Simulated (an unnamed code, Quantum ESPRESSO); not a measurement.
# Band offsets of the AlN/SiC(110) superlattice, 5 + 5 layers, a = 4.302 Å, part 3 of 7

Aim: valence and conduction offsets of the AlN/SiC(110) superlattice, 5 + 5 layers, a = 4.302 Å from the line-up of mean potentials.

Quantum ESPRESSO 7.5; plane-wave DFT, LDA, GBRV ultrasoft pseudopotentials; cross-check by the unnamed code with PAW datasets.

So far. Step 3 (Self-consistent run of bulk AlN): The run needed 8 iterations to bring the estimated error under 1e-07 Ry.

### Step 6. Planar and running averages of bulk AlN

A running mean over one period damps the atomic wiggles and leaves the mean of this pseudopotential's potential.

Input file a.avg.in:

```
1
a.pot.dat
1.0
40
3
5.7484965527
```

The run is started by

```console
OMP_NUM_THREADS=1 average.x < a.avg.in > a.avg.out
```

Log:

```text
[banner, memory and clock lines left out]
Program AVERAGE v.7.5 starts

          URL

     Reading header from file  a.pot.dat
     Reading data from file  a.pot.dat
     Output written to file avg.dat

[...]
```

Numbers from this step:

| Item | Value |
| --- | --- |
| average.x's running mean over the crystal, on the run's own zero | 1.440 eV |
| mean potential by an exact Fourier window over the crystal, on the run's own zero | 1.440 eV |

Electrostatic potential energy of an electron; zero at the Fermi level, which the smearing puts inside the gap; window 3.0420 Å. The potential energy, running mean by z:

z (Å), potential energy, running mean (eV) and a bar from the least value:
```
     0.00      -7.88 ##############################
     0.08      -7.88 #############################
     0.23      -7.94 #######################
     0.30      -7.97 ##################
     0.38      -8.01 #############
     0.53      -8.08 #####
     0.61      -8.10 ##
     0.68      -8.11 #
     0.84      -8.11 #
     0.91      -8.10 ##
     0.99      -8.08 #####
     1.14      -8.01 #############
     1.22      -7.97 ##################
     1.29      -7.94 #######################
     1.44      -7.88 #############################
     1.52      -7.88 ##############################
     1.67      -7.90 ###########################
     1.75      -7.94 #######################
     1.83      -7.97 ##################
     1.98      -8.05 #########
     2.05      -8.08 #####
     2.13      -8.10 ##
     2.28      -8.12 
     2.36      -8.11 #
     2.43      -8.10 ##
     2.59      -8.05 #########
     2.66      -8.01 #############
     2.74      -7.97 ##################
     2.89      -7.90 ###########################
     2.97      -7.88 #############################
```

In a crystal the running mean should be flat; that of average.x keeps a ripple of 0.24 eV. The line-up therefore uses an exact Fourier window on the same potential.

### Step 7. Self-consistent run of bulk SiC

System of this step: SiC, zinc blende at a = 4.302 Å. It takes space group F-43m (No. 216, cubic). Conventional cell: a = 4.302 Å, b = 4.302 Å, c = 4.302 Å, α = 90.00°, β = 90.00°, γ = 90.00°. Nearest to Si lie 4 C at 1.86 Å. Nearest to C lie 4 Si at 1.86 Å. Farther neighbours are not listed.

Input file b.in:

```
&control
  prefix = 'b'
  outdir = './out'
  pseudo_dir = './pseudo'
  calculation = 'scf'
  tprnfor = .true.
/
&system
  ibrav = 0
  nat = 4
  ntyp = 2
  ecutwfc = 40
  ecutrho = 200
  occupations = 'smearing'
  smearing = 'fd'
  degauss = 0.002
/
&electrons
  conv_thr = 1e-07
  mixing_beta = 0.5
  electron_maxstep = 120
/
ATOMIC_SPECIES
  Si  28.0850  si_lda_v1.uspp.F.UPF
  C   12.0110  c_lda_v1.2.uspp.F.UPF
CELL_PARAMETERS angstrom
  4.30200000000000 0.00000000000000 0.00000000000000
  0.00000000000000 3.04197337266453 0.00000000000000
  0.00000000000000 0.00000000000000 3.04197337266453
ATOMIC_POSITIONS crystal
  Si  0.000000000000 0.000000000000 0.000000000000
  C   0.250000000000 0.500000000000 0.000000000000
  Si  0.500000000000 0.500000000000 0.500000000000
  C   0.750000000000 0.000000000000 0.500000000000
K_POINTS automatic
  6 8 8 0 0 0
```

The run is started by

```console
OMP_NUM_THREADS=1 mpirun -n 2 pw.x -nk 2 -in b.in > b.out
```

Log:

```text
[banner, memory and clock lines left out]
Program PWSCF v.7.5 starts

          URL

     Found identity + ( -0.5000 -0.5000 -0.5000) symmetry
     This is a supercell, fractional translations are disabled
     Message from routine setup:
     using ibrav=0 with symmetry is DISCOURAGED, use correct ibrav instead

     G-vector sticks info

     bravais-lattice index     =            0
     lattice parameter (alat)  =       8.1296  a.u.
     unit-cell volume          =     268.6444 (a.u.)^3
     number of atoms/cell      =            4
     number of atomic types    =            2
     number of electrons       =        16.00
     number of Kohn-Sham states=           12
     kinetic-energy cutoff     =      40.0000  Ry
     charge density cutoff     =     200.0000  Ry
     scf convergence threshold =      1.0E-07
     mixing beta               =       0.5000
     number of iterations used =            8  plain     mixing
     Exchange-correlation= SLA  PZ   NOGX NOGC
                           (   1   1   0   0   0   0   0)

     celldm(1)=   8.129602  celldm(2)=   0.000000  celldm(3)=   0.000000
     celldm(4)=   0.000000  celldm(5)=   0.000000  celldm(6)=   0.000000

     crystal axes: (cart. coord. in units of alat)
               a(1) = (   1.000000   0.000000   0.000000 )
               a(2) = (   0.000000   0.707107   0.000000 )
               a(3) = (   0.000000   0.000000   0.707107 )

     reciprocal axes: (cart. coord. in units 2 pi/alat)
               b(1) = (  1.000000  0.000000  0.000000 )
               b(2) = (  0.000000  1.414214  0.000000 )
               b(3) = (  0.000000  0.000000  1.414214 )

     PseudoPot. # 1 for Si read from file:
     ./pseudo/si_lda_v1.uspp.F.UPF
     Pseudo is Ultrasoft + core correction, Zval =  4.0
     Generated by new atomic code, or converted to UPF format
     Using radial grid of  899 points,  6 beta functions with:
                l(1) =   0
                l(2) =   0
                l(3) =   1
                l(4) =   1
                l(5) =   2
                l(6) =   2
     Q(r) pseudized with  8 coefficients,  rinner =    0.900   0.900   0.900
                                                       0.900   0.900

     PseudoPot. # 2 for C  read from file:
     ./pseudo/c_lda_v1.2.uspp.F.UPF
     Pseudo is Ultrasoft + core correction, Zval =  4.0
     Generated by new atomic code, or converted to UPF format
     Using radial grid of  721 points,  4 beta functions with:
                l(1) =   0
                l(2) =   0
                l(3) =   1
                l(4) =   1
     Q(r) pseudized with  8 coefficients,  rinner =    1.100   1.100   1.100

     atomic species   valence    mass     pseudopotential
     Si                4.00    28.08500     Si( 1.00)
     C                 4.00    12.01100     C ( 1.00)

      8 Sym. Ops. (no inversion) found

   Cartesian axes

     site n.     atom                  positions (alat units)
         1        Si     tau(   1) = (   0.0000000   0.0000000   0.0000000  )
         2        C      tau(   2) = (   0.2500000   0.3535534   0.0000000  )
         3        Si     tau(   3) = (   0.5000000   0.3535534   0.3535534  )
         4        C      tau(   4) = (   0.7500000   0.0000000   0.3535534  )

     number of k points=    60  Fermi-Dirac smearing, width (Ry)=  0.0020
                       cart. coord. in units 2pi/alat
        k(    1) = (   0.0000000   0.0000000   0.0000000), wk =   0.0052083
        k(    2) = (   0.0000000   0.0000000   0.1767767), wk =   0.0208333
        k(    3) = (   0.0000000   0.0000000   0.3535534), wk =   0.0208333
        k(    4) = (   0.0000000   0.0000000   0.5303301), wk =   0.0208333
        k(    5) = (   0.0000000   0.0000000  -0.7071068), wk =   0.0104167
        k(    6) = (   0.0000000   0.1767767   0.1767767), wk =   0.0208333
        k(    7) = (   0.0000000   0.1767767   0.3535534), wk =   0.0416667
        k(    8) = (   0.0000000   0.1767767   0.5303301), wk =   0.0416667
        k(    9) = (   0.0000000   0.1767767  -0.7071068), wk =   0.0208333
        k(   10) = (   0.0000000   0.3535534   0.3535534), wk =   0.0208333
        k(   11) = (   0.0000000   0.3535534   0.5303301), wk =   0.0416667
        k(   12) = (   0.0000000   0.3535534  -0.7071068), wk =   0.0208333
        k(   13) = (   0.0000000   0.5303301   0.5303301), wk =   0.0208333
        k(   14) = (   0.0000000   0.5303301  -0.7071068), wk =   0.0208333
        k(   15) = (   0.0000000  -0.7071068  -0.7071068), wk =   0.0052083
        k(   16) = (   0.1666667   0.0000000   0.0000000), wk =   0.0104167
        k(   17) = (   0.1666667   0.0000000   0.1767767), wk =   0.0416667
        k(   18) = (   0.1666667   0.0000000   0.3535534), wk =   0.0416667
        k(   19) = (   0.1666667   0.0000000   0.5303301), wk =   0.0416667
        k(   20) = (   0.1666667   0.0000000  -0.7071068), wk =   0.0208333
        k(   21) = (   0.1666667   0.1767767   0.1767767), wk =   0.0416667
        k(   22) = (   0.1666667   0.1767767   0.3535534), wk =   0.0833333
        k(   23) = (   0.1666667   0.1767767   0.5303301), wk =   0.0833333
        k(   24) = (   0.1666667   0.1767767  -0.7071068), wk =   0.0416667
        k(   25) = (   0.1666667   0.3535534   0.3535534), wk =   0.0416667
        k(   26) = (   0.1666667   0.3535534   0.5303301), wk =   0.0833333
        k(   27) = (   0.1666667   0.3535534  -0.7071068), wk =   0.0416667
        k(   28) = (   0.1666667   0.5303301   0.5303301), wk =   0.0416667
        k(   29) = (   0.1666667   0.5303301  -0.7071068), wk =   0.0416667
        k(   30) = (   0.1666667  -0.7071068  -0.7071068), wk =   0.0104167
        k(   31) = (   0.3333333   0.0000000   0.0000000), wk =   0.0104167
        k(   32) = (   0.3333333   0.0000000   0.1767767), wk =   0.0416667
        k(   33) = (   0.3333333   0.0000000   0.3535534), wk =   0.0416667
        k(   34) = (   0.3333333   0.0000000   0.5303301), wk =   0.0416667
        k(   35) = (   0.3333333   0.0000000  -0.7071068), wk =   0.0208333
        k(   36) = (   0.3333333   0.1767767   0.1767767), wk =   0.0416667
        k(   37) = (   0.3333333   0.1767767   0.3535534), wk =   0.0833333
        k(   38) = (   0.3333333   0.1767767   0.5303301), wk =   0.0833333
        k(   39) = (   0.3333333   0.1767767  -0.7071068), wk =   0.0416667
        k(   40) = (   0.3333333   0.3535534   0.3535534), wk =   0.0416667
        k(   41) = (   0.3333333   0.3535534   0.5303301), wk =   0.0833333
        k(   42) = (   0.3333333   0.3535534  -0.7071068), wk =   0.0416667
[...]
14.1336  15.6734  17.6977  17.9267

          k = 0.1667 0.1768 0.5303 (  1143 PWs)   bands (ev):

    -3.7053  -1.3164   2.0285   4.2707   5.2950   7.0445   7.6220   8.2934
    14.8405  15.0656  17.5402  17.6951

          k = 0.1667 0.1768-0.7071 (  1146 PWs)   bands (ev):

    -2.4510  -2.4510   2.7796   2.7796   6.3642   6.3642   7.7872   7.7872
    14.9785  14.9785  17.3945  17.3945

          k = 0.1667 0.3536 0.3536 (  1150 PWs)   bands (ev):

    -4.0859  -0.7853   2.6760   4.1878   5.7534   6.0079   7.2470   8.1559
    14.4584  14.8107  16.7697  18.4550

          k = 0.1667 0.3536 0.5303 (  1148 PWs)   bands (ev):

    -3.1155  -0.8891   2.3548   4.3595   4.5252   6.5308   6.7802   7.3698
    13.4810  13.9289  16.4171  18.1234

          k = 0.1667 0.3536-0.7071 (  1140 PWs)   bands (ev):

    -1.9037  -1.9037   2.9894   2.9894   5.6155   5.6155   7.0779   7.0779
    13.2432  13.2432  17.0685  17.0685

          k = 0.1667 0.5303 0.5303 (  1162 PWs)   bands (ev):

    -2.1878  -0.5384   2.2122   3.6572   4.3197   6.2589   6.5842   6.7212
    12.5423  12.6072  15.3384  16.7196

          k = 0.1667 0.5303-0.7071 (  1150 PWs)   bands (ev):

    -1.1040  -1.1040   2.5389   2.5389   5.2658   5.2658   6.6983   6.6983
    12.1397  12.1397  15.5348  15.5348

          k = 0.1667-0.7071-0.7071 (  1156 PWs)   bands (ev):

    -0.5647  -0.5647   1.9181   1.9181   5.9391   5.9391   5.9652   5.9652
    11.8733  11.8733  14.8710  14.8710

          k = 0.3333 0.0000 0.0000 (  1148 PWs)   bands (ev):

    -5.1700  -3.0343   4.6744   7.0326   7.0326   7.9685   8.5721   8.5721
    12.3222  14.9453  15.3595  17.3484

          k = 0.3333 0.0000 0.1768 (  1148 PWs)   bands (ev):

    -4.9655  -2.8590   4.2578   6.5376   6.6996   7.1728   8.6432   8.9709
    12.9769  15.8603  15.8708  17.5891

          k = 0.3333 0.0000 0.3536 (  1151 PWs)   bands (ev):

    -4.3644  -2.3824   2.7975   4.7259   6.5298   7.5644   8.7951   9.0424
    13.9192  15.9350  17.4449  17.8739

          k = 0.3333 0.0000 0.5303 (  1154 PWs)   bands (ev):

    -3.4204  -1.9094   1.3857   2.8351   7.1403   8.1077   8.6881   8.8479
    14.9307  15.6446  17.2966  17.4039

          k = 0.3333 0.0000-0.7071 (  1154 PWs)   bands (ev):

    -2.3415  -2.3415   1.4481   1.4481   7.9620   7.9620   8.6095   8.6095
    15.7086  15.7086  16.8049  16.8051

          k = 0.3333 0.1768 0.1768 (  1143 PWs)   bands (ev):

    -4.7618  -2.6848   4.0922   6.0263   6.4025   7.0973   7.7002   9.3668
    13.8178  16.5475  16.5722  17.5440

          k = 0.3333 0.1768 0.3536 (  1150 PWs)   bands (ev):

    -4.1635  -2.2120   2.9357   4.8162   5.8138   7.4070   7.6117   9.1741
    14.7961  16.4226  17.4409  17.6215

          k = 0.3333 0.1768 0.5303 (  1154 PWs)   bands (ev):

    -3.2254  -1.7416   1.5738   2.9863   6.4589   7.8403   7.8896   8.4850
    15.1202  15.5277  17.0164  17.1069

          k = 0.3333 0.1768-0.7071 (  1152 PWs)   bands (ev):

    -2.1592  -2.1592   1.6254   1.6254   7.4014   7.4014   8.1060   8.1060
    15.0328  15.0328  17.2462  17.2462

          k = 0.3333 0.3536 0.3536 (  1143 PWs)   bands (ev):

    -3.5746  -1.7494   3.0211   4.4914   4.6835   6.2436   7.5362   8.5975
    14.7339  15.7566  17.7455  18.2948

          k = 0.3333 0.3536 0.5303 (  1149 PWs)   bands (ev):

    -2.6569  -1.2801   2.0904   3.3470   4.8003   6.2267   7.6359   7.6581
    13.9062  14.7236  17.6486  18.8470

          k = 0.3333 0.3536-0.7071 (  1142 PWs)   bands (ev):

    -1.6372  -1.6371   2.1031   2.1031   5.7736   5.7736   7.4355   7.4355
    13.9037  13.9037  18.1746  18.1747

          k = 0.3333 0.5303 0.5303 (  1143 PWs)   bands (ev):

    -1.7875  -0.7541   2.4673   3.2850   3.8222   5.2237   6.4885   7.1172
    13.2995  14.2044  17.2810  18.4273

          k = 0.3333 0.5303-0.7071 (  1144 PWs)   bands (ev):

    -0.8971  -0.8971   2.5044   2.5044   4.6136   4.6136   6.3253   6.3253
    13.6068  13.6068  17.4644  17.4644

          k = 0.3333-0.7071-0.7071 (  1168 PWs)   bands (ev):

    -0.4326  -0.4326   2.3167   2.3167   5.0391   5.0391   5.1715   5.1715
    13.6914  13.6914  16.8993  16.8993

          k =-0.5000 0.0000 0.0000 (  1152 PWs)   bands (ev):

    -4.2598  -4.2597   6.4192   6.4192   7.7252   7.7252   7.7252   7.7252
    13.8063  13.8063  16.1250  16.1250

          k =-0.5000 0.0000 0.1768 (  1152 PWs)   bands (ev):

    -4.0648  -4.0648   5.4851   5.4851   7.8173   7.8173   7.8395   7.8396
    14.3949  14.3949  16.9021  16.9021

          k =-0.5000 0.0000 0.3536 (  1158 PWs)   bands (ev):

    -3.5021  -3.5020   3.6085   3.6085   8.1147   8.1147   8.1400   8.1400
    15.1993  15.1993  17.5132  17.5132

          k =-0.5000 0.0000 0.5303 (  1152 PWs)   bands (ev):

    -2.6854  -2.6854   1.8184   1.8184   8.4740   8.4740   8.4848   8.4848
    15.6135  15.6135  16.8300  16.8301

          k =-0.5000 0.0000-0.7071 (  1160 PWs)   bands (ev):

    -2.1486  -2.1486   0.9366   0.9366   8.6448   8.6448   8.6449   8.6449
    15.4507  15.4507  17.0069  17.0069

          k =-0.5000 0.1768 0.1768 (  1156 PWs)   bands (ev):

    -3.8709  -3.8709   5.2211   5.2211   6.7701   6.7701   8.4175   8.4175
    15.1293  15.1293  17.4902  17.4902

          k =-0.5000 0.1768 0.3536 (  1152 PWs)   bands (ev):

    -3.3115  -3.3115   3.7296   3.7296   6.7004   6.7004   8.6332   8.6332
    15.8394  15.8394  17.2605  17.2605

          k =-0.5000 0.1768 0.5303 (  1150 PWs)   bands (ev):

    -2.5017  -2.5017   1.9969   1.9969   7.2531   7.2531   8.5748   8.5748
    15.6525  15.6526  17.0934  17.0940

          k =-0.5000 0.1768-0.7071 (  1156 PWs)   bands (ev):

    -1.9723  -1.9723   1.1310   1.1310   7.7059   7.7059   8.3356   8.3356
    15.5894  15.5894  16.5976  16.5976

          k =-0.5000 0.3536 0.3536 (  1148 PWs)   bands (ev):

    -2.7632  -2.7632   3.7193   3.7193   5.2401   5.2401   8.5078   8.5078
    15.2815  15.2815  18.7146  18.7151

          k =-0.5000 0.3536 0.5303 (  1148 PWs)   bands (ev):

    -1.9762  -1.9762   2.4811   2.4811   5.4497   5.4497   7.9139   7.9139
    14.9041  14.9041  17.8076  17.8077

          k =-0.5000 0.3536-0.7071 (  1156 PWs)   bands (ev):

    -1.4708  -1.4708   1.6855   1.6855   5.9382   5.9382   7.3839   7.3839
    14.9597  14.9597  17.1795  17.1795

          k =-0.5000 0.5303 0.5303 (  1144 PWs)   bands (ev):

    -1.2351  -1.2351   2.8019   2.8019   4.2683   4.2683   6.7929   6.7929
    14.7360  14.7360  18.2733  18.2733

          k =-0.5000 0.5303-0.7071 (  1136 PWs)   bands (ev):

    -0.7762  -0.7762   2.4123   2.4123   4.5070   4.5070   6.0031   6.0031
    14.8303  14.8303  18.1570  18.1570

          k =-0.5000-0.7071-0.7071 (  1120 PWs)   bands (ev):

    -0.3605  -0.3605   2.6186   2.6186   4.5127   4.5127   4.8472   4.8472
    14.9066  14.9066  19.4652  19.4652

     the Fermi energy is    10.4210 ev

!    total energy              =     -42.39968839 Ry
     estimated scf accuracy    <          2.4E-09 Ry
     smearing contrib. (-TS)   =      -0.00000000 Ry
     internal energy E=F+TS    =     -42.39968839 Ry

     The total energy is F=E-TS. E is the sum of the following terms:
     one-electron contribution =      11.76883271 Ry
     hartree contribution      =       4.57162435 Ry
     xc contribution           =     -16.33277005 Ry
     ewald contribution        =     -42.40737541 Ry

     convergence has been achieved in   8 iterations

     Forces acting on atoms (cartesian axes, Ry/au):

     atom    1 type  1   force =     0.00000000    0.00000000    0.00000000
     atom    2 type  2   force =    -0.00000007    0.00000000    0.00000000
     atom    3 type  1   force =     0.00000000    0.00000000    0.00000000
     atom    4 type  2   force =     0.00000007    0.00000000    0.00000000

     Total force =     0.000000     Total SCF correction =     0.000010
     SCF correction compared to forces is large: reduce conv_thr to get better values

     XML data file, charge density, pseudopotentials, collected wavefunctions

```

Read from the output:

| Property | Result |
| --- | --- |
| free energy | -576.8771 eV |
| Fermi energy | 10.42 eV |

(Part 3 of 7 ends here.)

[Logs are printed without paths, hosts, clocks, repeated set-up lines and the standing remarks that a program may print on its own settings, such as how far it seeks lower states.]

[Hosts, paths, dates, database ids (printed as entryN), source tags and the programs' standing remarks are cut or masked in the printed files.]

[Maps of the electrostatic potential energy from the unnamed code leave out the sawtooth potential of an applied field or a dipole correction, so their vacuum need not be flat; planar profiles and work functions include it.]
